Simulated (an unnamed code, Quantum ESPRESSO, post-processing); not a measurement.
# Calculated records

```
! title: Al chain with one bond drawn out by 0.6 Å: ballistic transmission
! method: plane-wave DFT, PBE, GBRV ultrasoft pseudopotentials (and 3 further levels or steps)
! program: Quantum ESPRESSO 7.5, the unnamed code and post-processing
! settings of one run: cutoff 34 Ry, smearing, Marzari-Vanderbilt smearing, smearing width 0.01 Ry, SCF threshold 1.00e-7 Ry, gbrv-pbe-1.5 potentials, 1×1×3 k-mesh, mpi ranks 2, pools 1, omp threads 1
! notes: The geometry is as built, not relaxed, and the leads are short.
! conductance from T at the Fermi level, a cell (G₀ = 2e²/h): 1.76 G₀
! lead channels per spin: 2.00
! the same conductance by the unnamed code: 1.63 G₀
CELL_PARAMETERS angstrom
7.50000 0.00000 0.00000
0.00000 7.50000 0.00000
0.00000 0.00000 29.40000
ATOMIC_POSITIONS crystal
Al 0.50000 0.50000 0.00000
Al 0.50000 0.50000 0.08163
Al 0.50000 0.50000 0.16327
Al 0.50000 0.50000 0.24490
Al 0.50000 0.50000 0.32653
Al 0.50000 0.50000 0.40816
Al 0.50000 0.50000 0.51020
Al 0.50000 0.50000 0.59184
Al 0.50000 0.50000 0.67347
Al 0.50000 0.50000 0.75510
Al 0.50000 0.50000 0.83673
Al 0.50000 0.50000 0.91837
```

Measured cost of this study's runs, whether or not they are used above (PBE, Al, 12 atoms), on shared hosts:

| program | run | k-mesh | cutoff | hardware | wall time |
| --- | --- | --- | --- | --- | --- |
| unnamed code | SCF and transmission | 1×1×4 | 420 eV | 2 threads of Arm Neoverse V2 | 32 s |

Each time is that of one step. Some steps read the files of earlier runs, which need not all be listed here.

[Logs are printed without paths, hosts, clocks, repeated set-up lines and the standing remarks that a program may print on its own settings, such as how far it seeks lower states.]

[Hosts, paths, dates, database ids (printed as entryN), source tags and the programs' standing remarks are cut or masked in the printed files.]

[Maps of the electrostatic potential energy from the unnamed code leave out the sawtooth potential of an applied field or a dipole correction, so their vacuum need not be flat; planar profiles and work functions include it.]
